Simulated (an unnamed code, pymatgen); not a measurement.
# What does Ca₂MnS₄ look like in a diffractometer?

Space group I4/mmm (no. 139), a = 4.4909 Å, c = 14.0265 Å.

```csv
site,atom,x,y,z
2a,Mn,0,0,0
4e,Ca,1/2,1/2,0.1392
4e,S,1/2,1/2,0.3327
4c,S,0,1/2,0
```

The structure is made up (other elements in a known structure type) and was relaxed with DFT (PBEsol) in that symmetry; it need not be stable.

Give the powder pattern for Cu Kα1 X-rays, λ = 1.54056 Å, 2θ from 0° to 65° (lines of intensity 2 or more; no thermal factor).

| 2θ (°) | d (Å) | I | hkl |
| --- | --- | --- | --- |
| 12.611 | 7.0133 | 75.2 | 002 |
| 20.751 | 4.2770 | 21.0 | 101 |
| 27.517 | 3.2388 | 30.8 | 103 |
| 28.076 | 3.1755 | 75.1 | 110 |
| 30.885 | 2.8928 | 20.7 | 112 |
| 37.780 | 2.3792 | 45.6 | 105 |
| 38.204 | 2.3538 | 45.5 | 114 |
| 38.476 | 2.3378 | 40.9 | 006 |
| 40.125 | 2.2454 | 100.0 | 200 |
| 42.225 | 2.1385 | 12.6 | 202 |
| 45.591 | 1.9881 | 4.4 | 211 |
| 48.303 | 1.8826 | 15.0 | 116 |
| 49.344 | 1.8453 | 12.0 | 213 |
| 52.122 | 1.7533 | 6.7 | 008 |
| 56.288 | 1.6330 | 25.6 | 215 |
| 56.804 | 1.6194 | 46.8 | 206 |
| 58.043 | 1.5878 | 30.4 | 220 |
| 59.658 | 1.5486 | 4.1 | 222 |

The strongest lines are 200 at 40.12°, 002 at 12.61° and 110 at 28.08°. Calculated with pymatgen: kinematic powder X-ray diffraction, neutral independent atoms without anomalous dispersion, Lorentz-polarisation factor of an unpolarised beam without monochromator.

Intensity goes as |F|² × multiplicity × Lorentz-polarisation factor, with F = Σ f exp(−B s²) × Σ exp 2πi(hx + ky + lz) over the elements, s = sin θ/λ (f in electrons):

| hkl | s (Å⁻¹) | Mn: f·T × phase sum | Ca: f·T × phase sum | S: f·T × phase sum | abs F | m | LP | I |
| --- | --- | --- | --- | --- | --- | --- | --- | --- |
| 200 | 0.223 | 18.25 × (2.00) | 13.64 × (4.00) | 10.54 × (8.00) | 175.4 | 4 | 14.3 | 100.0 |
| 105 | 0.210 | 18.68 × (2.00) | 13.99 × (1.33) | 10.85 × (2.06) | 78.4 | 8 | 16.4 | 45.6 |
| 006 | 0.214 | 18.55 × (2.00) | 13.89 × (2.04) | 10.76 × (8.00) | 151.5 | 2 | 15.7 | 40.9 |

For 200, |F| is 100 % of what all atoms in phase would give; for 105 it is 44 %.

Give the powder pattern for neutrons of λ = 2.41 Å, 2θ from 10° to 80° (lines of intensity 0.5 or more; no thermal factor).

```tsv
2θ (°)	d (Å)	I	hkl
19.787	7.0133	2.9	002
32.728	4.2770	32.2	101
40.197	3.5066	10.6	004
43.684	3.2388	0.6	103
44.601	3.1755	6.2	110
49.234	2.8928	63.2	112
60.857	2.3792	1.3	105
61.586	2.3538	100.0	114
62.055	2.3378	8.7	006
64.911	2.2454	30.6	200
68.594	2.1385	1.3	202
74.617	1.9881	16.8	211
79.172	1.8910	15.1	204
```

The strongest lines are 114 at 61.59°, 112 at 49.23° and 101 at 32.73°. These are simulated lines (pymatgen; kinematic powder neutron diffraction, constant wavelength, bound coherent scattering lengths of natural elements, Lorentz factor 1/(sin² θ cos θ), nuclear scattering alone).

Intensity goes as |F|² × multiplicity × Lorentz factor, with F = Σ b exp(−B s²) × Σ exp 2πi(hx + ky + lz) over the elements, s = sin θ/λ (b in fm):

| hkl | s (Å⁻¹) | Mn: b·T × phase sum | Ca: b·T × phase sum | S: b·T × phase sum | abs F | m | L | I |
| --- | --- | --- | --- | --- | --- | --- | --- | --- |
| 114 | 0.212 | -3.73 × (2.00) | 4.70 × (-3.75) | 2.85 × (-5.95) | 42.0 | 8 | 4.4 | 100.0 |
| 103 | 0.154 | -3.73 × (2.00) | 4.70 × (3.48) | 2.85 × (-4.00) | 2.5 | 8 | 7.8 | 0.6 |
| 202 | 0.234 | -3.73 × (2.00) | 4.70 × (-0.71) | 2.85 × (1.97) | 5.2 | 8 | 3.8 | 1.3 |

For 114, |F| is 86 % of what all atoms in phase would give; for 103 it is 5 %.

Scattering powers: Mn Z = 25, b = -3.73 fm, Ca Z = 20, b = 4.7 fm and S Z = 16, b = 2.847 fm. Mn scatters neutrons with a negative length.

Measured cost of the runs behind these results (Ca2MnS4), all on 4 threads of Arm Neoverse V1, shared host:

| program | run | level | atoms | k-mesh | cutoff | wall time |
| --- | --- | --- | --- | --- | --- | --- |
| pymatgen | X-ray powder pattern | – | – | – | – | 1.3 s |
| pymatgen | neutron powder pattern | – | – | – | – | 1.3 s |
| unnamed code | cell relaxation | PBEsol, spin-polarised | 7 | 8×8×8 | 420 eV | 72 s |

[Logs are printed without paths, hosts, clocks, repeated set-up lines and the standing remarks that a program may print on its own settings, such as how far it seeks lower states.]

[A formula made up here can match a known compound.]
